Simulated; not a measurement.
```json
{"subject": "AgCl(001) slab, 2 layers: the cell at rest", "lattice_ang": [[2.4765, 2.4765, 0.0], [-2.4765, 2.4765, 0.0], [0.0, 0.0, 31.1389]], "atoms": [["Ag", 1.0, 0.0, 0.2286], ["Ag", 0.5, 0.5, 0.278], ["Cl", 0.5, 0.5, 0.1943], ["Cl", 0.0, 1.0, 0.3123]], "method": "DFT LDA, scalar-relativistic, plane waves, PAW; PAW set soft_1", "program": "unnamed code", "settings_of_one_run": "cutoff 420 eV, 8×8×1 k-mesh, fixed occupations, PAW set soft 1", "cost": "3 runs, 39 s in all on 8 threads of Arm Neoverse V1, shared host (the runs of this entry)", "notes": "Values taken over the cell’s volume include its vacuum. The program’s warnings: slab cell height set and xc potential rough in thin density. The PAW files were made for PBE and serve the other functionals too. The starting cell was built on a prototype and not taken from a measurement.", "results": {"space_group_after_relaxation_within_0p01_a": "P4/nmm", "lattice_constant_a": "3.502 Å", "lattice_constant_b": "3.502 Å", "area_per_atom": "3.07 Å²", "gap_on_the_k_mesh": "1.38 eV"}}
```

[Logs are printed without paths, hosts, clocks, repeated set-up lines and the standing remarks that a program may print on its own settings, such as how far it seeks lower states.]

[Hosts, paths, dates, database ids (printed as entryN), source tags and the programs' standing remarks are cut or masked in the printed files.]
